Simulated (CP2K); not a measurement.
**Near-edge X-ray absorption of 2-fluoropyridine by TDDFT**

Where do the core excitations of 2-fluoropyridine lie (F K edge), and which settings decide that?

Program: CP2K 2026.2. Level of theory: linear-response TDDFT with core-valence separation, all-electron GAPW. Results are calculated unless marked as measured.

## (1) The structure

Bond lengths: F1–C2 1.341 Å, C2–C3 1.385 Å, C3–C4 1.391 Å, C4–C5 1.391 Å, C5–C6 1.387 Å, C2–N7 1.349 Å, C6–N7 1.350 Å, C3–H8 1.083 Å, C4–H9 1.086 Å, C5–H10 1.085 Å, C6–H11 1.087 Å. Angles: F1–C2–C3 118.4°, F1–C2–N7 117.5°, C3–C2–N7 124.1°, C2–C3–C4 118.3°, C2–C3–H8 120.1°, C4–C3–H8 121.7°, C3–C4–C5 119.1°, C3–C4–H9 120.4°, C5–C4–H9 120.5°, C4–C5–C6 118.3°, C4–C5–H10 121.1°, C6–C5–H10 120.6°, C5–C6–N7 123.9°, C5–C6–H11 121.0°.

## (2) Relaxing the start structure

The start structure is a rough guess, built from the bonding pattern.

File run.inp:

```
&GLOBAL
  PROJECT mol
  RUN_TYPE GEO_OPT
  PRINT_LEVEL LOW
  PREFERRED_DIAG_LIBRARY SCALAPACK
&END GLOBAL
&MOTION
  &GEO_OPT
    OPTIMIZER BFGS
    MAX_ITER 60
    MAX_FORCE 6.0E-4
    MAX_DR 6.0E-3
    RMS_DR 3.0E-3
  &END GEO_OPT
&END MOTION
&FORCE_EVAL
  &DFT
    BASIS_SET_FILE_NAME BASIS_MOLOPT_UZH
    POTENTIAL_FILE_NAME POTENTIAL_UZH
    CHARGE 0
    &MGRID
      CUTOFF 320
      REL_CUTOFF 40
    &END MGRID
    &SCF
      EPS_SCF 1.0E-6
      MAX_SCF 60
    &END SCF
    &XC
      &XC_FUNCTIONAL PBE
      &END XC_FUNCTIONAL
    &END XC
  &END DFT
  &SUBSYS
    &CELL
      ABC 12 12 12
      PERIODIC XYZ
    &END CELL
    &TOPOLOGY
      &CENTER_COORDINATES
      &END CENTER_COORDINATES
    &END TOPOLOGY
    &COORD
      F     2.627300   -0.873200   -0.080600
      C     1.328500   -0.542300   -0.045400
      C     0.992600    0.799500    0.021900
      C    -0.355500    1.139900    0.058200
      C    -1.309600    0.128100    0.026000
      C    -0.872600   -1.186600   -0.041600
      N     0.428000   -1.546300   -0.078200
      H     1.770200    1.552700    0.044900
      H    -0.658600    2.181600    0.111100
      H    -2.369600    0.356900    0.052800
      H    -1.580800   -2.010200   -0.069000
    &END COORD
    &KIND F
      BASIS_SET TZV2P-MOLOPT-PBE-GTH-q7
      POTENTIAL GTH-PBE-q7
    &END KIND
    &KIND C
      BASIS_SET TZV2P-MOLOPT-PBE-GTH-q4
      POTENTIAL GTH-PBE-q4
    &END KIND
    &KIND N
      BASIS_SET TZV2P-MOLOPT-PBE-GTH-q5
      POTENTIAL GTH-PBE-q5
    &END KIND
    &KIND H
      BASIS_SET TZV2P-MOLOPT-PBE-GTH-q1
      POTENTIAL GTH-PBE-q1
    &END KIND
  &END SUBSYS
&END FORCE_EVAL
```

Started as:

```
OMP_NUM_THREADS=2 cp2k.psmp -i run.inp -o run.out
```

Numbers of over 12 decimals in the logs are rounded to 6 here.

The program printed:

```text
 [... set-up and first SCF ...]
    18 DIIS/Diag.  0.57E-06    1.0     0.00000099       -64.9931153610 -4.69E-12
  *** SCF run converged in    18 steps ***
  Electronic density on regular grids:        -36.0000009422       -0.0000009422
  Core density on regular grids:               35.9999999978       -0.0000000022
  Total charge density on r-space grids:       -0.0000009444
  Total charge density g-space grids:          -0.0000009444
  Overlap energy of the core charge distribution:               2.63325e-06
[...]
Total charge density on r-space grids:       -0.0000008201
  Total charge density g-space grids:          -0.0000008201
  Overlap energy of the core charge distribution:               2.37782e-06
  Self energy of the core charge distribution:               -161.484587
  Core Hamiltonian energy:                                     48.150384
  Hartree energy:                                              65.611570
  Exchange-correlation energy:                                -17.272160
  Total energy:                                               -64.994791
 ENERGY| Total FORCE_EVAL ( QS ) energy [hartree]            -64.994791
```

Elapsed: 2.6 min, on 2 threads of Arm Neoverse V2, shared host; peak memory 0.99 GiB; 4.3 min of CPU time.

The optimisation converged. Bond lengths (Å): F1–C2 1.364, C2–C3 1.397, C2–N7 1.318, C3–C4 1.393, C4–C5 1.400, C5–C6 1.394, C6–N7 1.351, C–H 1.088 to 1.092.

## (3) F K edge, PBEh(45%), aug-cc-pVDZ

One atom of each bonding pattern is excited: F1 (bonded to C).

File run.inp:

```
&GLOBAL
  PROJECT mol
  RUN_TYPE ENERGY
  PRINT_LEVEL LOW
  PREFERRED_DIAG_LIBRARY SCALAPACK
&END GLOBAL
&FORCE_EVAL
  &DFT
    BASIS_SET_FILE_NAME EMSL_BASIS_SETS
    POTENTIAL_FILE_NAME POTENTIAL
    AUTO_BASIS RI_XAS MEDIUM
    CHARGE 0
    &MGRID
      CUTOFF 300
      REL_CUTOFF 50
      NGRIDS 5
    &END MGRID
    &QS
      METHOD GAPW
    &END QS
    &POISSON
      PERIODIC NONE
      PSOLVER WAVELET
    &END POISSON
    &SCF
      SCF_GUESS ATOMIC
      EPS_SCF 1.0E-07
      MAX_SCF 60
    &END SCF
    &XC
      &XC_FUNCTIONAL
        &HYB_GGA_XC_PBEH
          _BETA 0.45
        &END HYB_GGA_XC_PBEH
      &END XC_FUNCTIONAL
      &HF
        FRACTION 0.45
        &MEMORY
          MAX_MEMORY 6000
        &END MEMORY
      &END HF
    &END XC
    &XAS_TDP
      &DONOR_STATES
        DEFINE_EXCITED BY_INDEX
        ATOM_LIST 1
        STATE_TYPES 1s
        N_SEARCH 7
        LOCALIZE
      &END DONOR_STATES
      TAMM_DANCOFF T
      N_EXCITED 30
      GRID F 150 200
      &KERNEL
        RI_REGION 3
        &XC_FUNCTIONAL
          &HYB_GGA_XC_PBEH
            _BETA 0.45
          &END HYB_GGA_XC_PBEH
        &END XC_FUNCTIONAL
        &EXACT_EXCHANGE
          FRACTION 0.45
        &END EXACT_EXCHANGE
      &END KERNEL
    &END XAS_TDP
    &LOCALIZE
    &END LOCALIZE
  &END DFT
  &SUBSYS
    &CELL
      ABC 13 13 13
      PERIODIC NONE
    &END CELL
    &TOPOLOGY
      &CENTER_COORDINATES
      &END CENTER_COORDINATES
    &END TOPOLOGY
    &COORD
      F     2.617517   -0.902338   -0.071638
      C     1.301478   -0.546226   -0.041227
      C     0.997923    0.815540    0.024724
      C    -0.353735    1.149844    0.057892
      C    -1.310117    0.128113    0.024271
      C    -0.868725   -1.192526   -0.044762
      N     0.436515   -1.539598   -0.078674
      H     1.790726    1.560462    0.047050
      H    -0.656317    2.195574    0.108723
      H    -2.375280    0.351251    0.049996
      H    -1.579985   -2.020097   -0.076354
    &END COORD
    &KIND F
      BASIS_SET aug-cc-pVDZ
      POTENTIAL ALL
    &END KIND
    &KIND C
      BASIS_SET aug-cc-pVDZ
      POTENTIAL ALL
    &END KIND
    &KIND N
      BASIS_SET aug-cc-pVDZ
      POTENTIAL ALL
    &END KIND
    &KIND H
      BASIS_SET aug-cc-pVDZ
      POTENTIAL ALL
    &END KIND
  &END SUBSYS
&END FORCE_EVAL
```

The program printed:

```text
[banner, memory and clock lines left out]
 [... set-up lines ...]
 [... banner ...]
 TOTAL NUMBERS AND MAXIMUM NUMBERS
  Total number of            - Atomic kinds:                                   4
                             - Atoms:                                         11
                             - Shell sets:                                    76
                             - Shells:                                        83
                             - Primitive Cartesian functions:                147
                             - Cartesian basis functions:                    211
                             - Spherical basis functions:                    197
  Maximum angular momentum of the orbital basis functions:                     2
 SCF PARAMETERS         Density guess:                                    ATOMIC
                        max_scf:                                              60
                        max_scf_history:                                       0
                        max_diis:                                              4
                        eps_scf:                                        1.00E-07
                        eps_scf_history:                                0.00E+00
                        eps_diis:                                       1.00E-01
                        eps_eigval:                                     1.00E-05
                        level_shift [a.u.]:                             0.000000
                        Mixing method:                           DIRECT_P_MIXING
                        No outer SCF
 Extrapolation method: initial_guess
 Number of electrons:                                                         50
 Number of occupied orbitals:                                                 25
 Number of molecular orbitals:                                                25
 Number of orbital functions:                                                197
 Number of independent orbital functions:                                    197
 SCF WAVEFUNCTION OPTIMIZATION
  Step     Update method      Time    Convergence         Total energy    Change
     1 P_Mix/Diag. 0.40E+00   15.1     1.34627705      -349.2611206453 -3.49E+02
     2 P_Mix/Diag. 0.40E+00    2.9     0.79443554      -348.2031159522  1.06E+00
     3 P_Mix/Diag. 0.40E+00    2.8     0.46788424      -347.7155560505  4.88E-01
     4 P_Mix/Diag. 0.40E+00    2.8     0.27712309      -347.4789275763  2.37E-01
     5 P_Mix/Diag. 0.40E+00    2.8     0.16945650      -347.3577204330  1.21E-01
     6 P_Mix/Diag. 0.40E+00    2.8     0.10603642      -347.2927049166  6.50E-02
     7 P_Mix/Diag. 0.40E+00    2.8     0.06633779      -347.2565656257  3.61E-02
     8 DIIS/Diag.  0.20E-02    2.8     0.07040088      -347.2359557073  2.06E-02
     9 DIIS/Diag.  0.19E-03    2.8     0.00019775      -347.2066739242  2.93E-02
    10 DIIS/Diag.  0.14E-03    2.8     0.00061836      -347.2066740056 -8.13E-08
    11 DIIS/Diag.  0.10E-03    2.8     0.00015447      -347.2066740472 -4.16E-08
    12 DIIS/Diag.  0.96E-05    2.8     0.00003096      -347.2066740716 -2.44E-08
    13 DIIS/Diag.  0.37E-05    2.8     0.00001139      -347.2066740718 -2.74E-10
    14 DIIS/Diag.  0.30E-05    3.0     0.00000192      -347.2066740719 -4.67E-11
    15 DIIS/Diag.  0.22E-05    2.9     0.00000164      -347.2066740719 -3.64E-12
    16 DIIS/Diag.  0.25E-06    2.8     0.00000039      -347.2066740719 -3.52E-12
    17 DIIS/Diag.  0.37E-06    2.8     0.00000018      -347.2066740719 -3.41E-13
    18 DIIS/Diag.  0.60E-07    2.8     0.00000001      -347.2066740719 -1.14E-13
  *** SCF run converged in    18 steps ***
  Electronic density on regular grids:        -35.7465896304       14.2534103696
  Core density on regular grids:               50.0000000000       -0.0000000000
  Hard and soft densities (Lebedev):         -247.2501811159     -232.9967714704
  Total Rho_soft + Rho1_hard - Rho1_soft      -49.9999992758
  Total charge density (r-space):               0.0000007242
  Total Rho_soft + Rho0_soft (g-space):         0.0000005733
  Overlap energy of the core charge distribution:               9.39362e-06
  Self energy of the core charge distribution:               -303.568595
  Core Hamiltonian energy:                                    -47.063975
  Hartree energy:                                              98.181395
  Exchange-correlation energy:                                 -9.787844
  Hartree-Fock Exchange energy:                               -19.779586
  GAPW| Exc from hard and soft atomic rho1:                   -16.015610
  GAPW| local Eh = 1 center integrals:                        -49.172469
  Total energy:                                              -347.206674
  !===========================================================================!
  !                              XAS TDP                                      !
  !    Starting TDDFPT driven X-rays absorption spectroscopy calculations     !
  !===========================================================================!
  # Create and initialize the XAS_TDP environment
 LOCALIZE| The spread relative to a set of orbitals is computed
 LOCALIZE| Orbitals to be localized: Those with index between          1 and        7
 LOCALIZE| Spread defined by the Berry phase operator
 LOCALIZE| Optimal unitary transformation generated by Jacobi algorithm
  XAS_TDP| Reference calculation: Restricted Closed-Shell Kohn-Sham
  XAS_TDP| Tamm-Dancoff Approximation (TDA): On
  XAS_TDP| Transition Dipole Representation: VELOCITY
  XAS_TDP| EPS_PGF_XAS: 1.0E-05 (= EPS_PGF_ORB)
  XAS_TDP| EPS_FILTER: 1.0E-10
  XAS_TDP| Radial Grid(s) Info: Kind,  na,  nr
                                   F, 150, 200
  XAS_TDP| RI Region's Radius:  3.00 Ang
  XAS_TDP| XC Kernel Functional(s) used for the kernel:
 [... set-up lines ...]
  XAS_TDP| Exact Exchange Kernel: Yes
  EXACT_EXCHANGE| Scale: 0.450
  EXACT_EXCHANGE| Potential : Coulomb
  EXACT_EXCHANGE| EPS_SCREENING: 1.0E-08
  XAS_TDP| Overlap matrix occupation:  1.00
  # Localizing core orbitals for better identification
    Spread Functional     sum_in -w_i ln(|z_in|^2)    sum_in w_i(1-|z_in|^2)
                          sum_in w_i(1-|z_in|^2)/n
    Initial Spread (Berry) :                 0.6245796499        0.6239326002
                                             0.0891332286
    Localization by iterative Jacobi rotation
    Localization  for spin   1 converged in      2 iterations
    Spread Functional     sum_in -w_i ln(|z_in|^2)    sum_in w_i(1-|z_in|^2)
                          sum_in w_i(1-|z_in|^2)/n
    Total Spread (Berry) :                   0.6048428094        0.6042412339
                                             0.0863201763
  # Diagonalize localized MOs wrt the KS matrix in the subspace of each excited
    atom for better donor state identification.
  # Assign the relevant subset of the    7  lowest energy MOs to excited atoms
                    Associated    Associated        Distance to   MO spread (Ang^2)
  Spin  MO index    atom index     atom kind    MO center (Ang)   -w_i ln(|z_ij|^2)
     1         1             1             F          7.455E-05           1.171E-02
  # Integrating the xc kernel on the atomic grids ...
      Excited atom, natoms in RI_REGION:
                 1                    5
  # Computing the RI 3-center Coulomb integrals ...
  # Computing the RI 3-center Exchange integrals for batch    1(/   1) of 1 atoms of kind: F
  # Start of calculations for donor state of type 1s for atom   1 of kind F
    The following localized MO(s) have been associated with the donor state(s)
    based on the overlap with the components of a minimal STO basis:
                                             Spin   MO index     overlap(sum)
                                                1          1          0.99744
    The next best overlap for spin 1 is 0.00000 for MO with index    1
    Mulliken population analysis retricted to the associated MO(s) yields:
                                                  Spin  MO index     charge
                                                     1         1      0.998
    Calculations done:
    First singlet XAS excitation energy (eV):                682.957957
  !===========================================================================!
  !     End of TDDFPT driven X-rays absorption spectroscopy calculations      !
  !===========================================================================!
 ENERGY| Total FORCE_EVAL ( QS ) energy [hartree]           -347.206674
```

Run time: 68 s. Hardware: 2 threads; peak memory 2 GiB.

197 basis functions. The leading line of an atom is its first one with 35 % of the strongest within 2.5 eV of its lowest line over the strength cut. The first lines with a strength over 0.0015, states within 0.01 eV together:

```tsv
atom	energy (eV)	states	strength, one atom
F1 (bonded to C)	682.96	1	0.0075
	684.02	1	0.0278
	684.78	1	0.0051
	685.52	1	0.0022
	685.66	1	0.0038
	686.19	1	0.0016
	686.22	1	0.0027
```

On this uncorrected scale the thresholds (GW2X ionisation energy less its shift, from the run below) lie at F1 686.2 eV; lines above them are discretised continuum.

Broadened with Gaussians of full width 0.5 eV, alike atoms added (oscillator strength per eV; rows of zeros left out):

```tsv
E (eV)	sum
682.50	0.001
682.75	0.009
683.00	0.014
683.25	0.006
683.50	0.004
683.75	0.024
684.00	0.052
684.25	0.030
684.50	0.008
684.75	0.010
685.00	0.006
685.25	0.004
685.50	0.009
685.75	0.010
686.00	0.009
686.25	0.011
686.50	0.006
686.75	0.004
687.00	0.005
687.25	0.008
687.50	0.005
687.75	0.003
688.00	0.002
688.25	0.002
688.50	0.002
688.75	0.001
689.00	0.003
689.25	0.004
689.50	0.005
689.75	0.005
690.00	0.009
690.25	0.016
690.50	0.013
690.75	0.011
```

## (4) GW2X correction, F K edge

Changed: GW2X switched on. The orbitals of the earlier run with this functional and basis are copied in, so most of the SCF is skipped.

run.inp, as its differences from that of step 3:

```diff
@@ -25,3 +25,3 @@
     &SCF
-      SCF_GUESS ATOMIC
+      SCF_GUESS RESTART
       EPS_SCF 1.0E-07
@@ -64,2 +64,4 @@
       &END KERNEL
+      &GW2X
+      &END GW2X
     &END XAS_TDP
```

The program printed:

```text
 [... SCF ...]
 Total energy:                                              -347.206674
 [...]
  # Start of calculations for donor state of type 1s for atom   1 of kind F
    The following localized MO(s) have been associated with the donor state(s)
    based on the overlap with the components of a minimal STO basis:
                                             Spin   MO index     overlap(sum)
                                                1          1          0.99744
    The next best overlap for spin 1 is 0.00000 for MO with index    1
    Mulliken population analysis retricted to the associated MO(s) yields:
                                                  Spin  MO index     charge
                                                     1         1      0.998
    - GW2X correction for donor MO with spin  1 and MO index    1:
                             iteration                convergence (eV)
                                     1                       19.084550
                                     2                        4.872301
                                     3                        0.109741
                                     4                        0.000047
      Final GW2X shift for this donor MO (eV):   6.223953
    Calculations done:
    First singlet XAS excitation energy (eV):                689.181910
    Ionization potentials for XPS (GW2X):                    692.437525
  !===========================================================================!
  !     End of TDDFPT driven X-rays absorption spectroscopy calculations      !
  !===========================================================================!
 ENERGY| Total FORCE_EVAL ( QS ) energy [hartree]           -345.578270
```

Elapsed: 22 s, on 2 threads; peak memory 2 GiB.

The closing ENERGY line (-345.578 Ha) differs from the SCF total energy (-347.207 Ha); it is printed after the GW2X step and isn't used here.

Against PBEh(45%) in aug-cc-pVDZ, the leading line moves by +6.23 eV, to 690.25 eV.

```tsv
atom	GW2X shift (eV)	core ionisation energy (eV)	leading line (eV)	term value (eV)
F1	6.22	692.44	690.25	2.19
```

## (5) Another functional, F K edge

Changed: functional from PBEh(45%) to PBEh(60%).

run.inp, as its differences from that of step 3:

```diff
@@ -32,3 +32,3 @@
         &HYB_GGA_XC_PBEH
-          _BETA 0.45
+          _BETA 0.60
         &END HYB_GGA_XC_PBEH
@@ -36,3 +36,3 @@
       &HF
-        FRACTION 0.45
+        FRACTION 0.6
         &MEMORY
@@ -57,3 +57,3 @@
           &HYB_GGA_XC_PBEH
-            _BETA 0.45
+            _BETA 0.60
           &END HYB_GGA_XC_PBEH
@@ -61,3 +61,3 @@
         &EXACT_EXCHANGE
-          FRACTION 0.45
+          FRACTION 0.6
         &END EXACT_EXCHANGE
```

The program printed:

```text
 [... SCF ...]
 Total energy:                                              -347.222836
 [...]
  # Start of calculations for donor state of type 1s for atom   1 of kind F
    The following localized MO(s) have been associated with the donor state(s)
    based on the overlap with the components of a minimal STO basis:
                                             Spin   MO index     overlap(sum)
                                                1          1          0.99772
    The next best overlap for spin 1 is 0.00000 for MO with index    1
    Mulliken population analysis retricted to the associated MO(s) yields:
                                                  Spin  MO index     charge
                                                     1         1      0.998
    Calculations done:
    First singlet XAS excitation energy (eV):                690.547081
  !===========================================================================!
  !     End of TDDFPT driven X-rays absorption spectroscopy calculations      !
  !===========================================================================!
 ENERGY| Total FORCE_EVAL ( QS ) energy [hartree]           -347.222836
```

Elapsed: 68 s, on 2 threads; peak memory 2 GiB.

For F1 the rule picks another line of the list in the two runs, so no shift is given.

(Continued in part 2 of 2.)

[Banner, clock and machine lines of the logs are left out without a mark of their own.]

[Logs are printed without paths, hosts, clocks, repeated set-up lines and the standing remarks that a program may print on its own settings, such as how far it seeks lower states.]

[Hosts, paths, dates, database ids (printed as entryN), source tags and the programs' standing remarks are cut or masked in the printed files.]
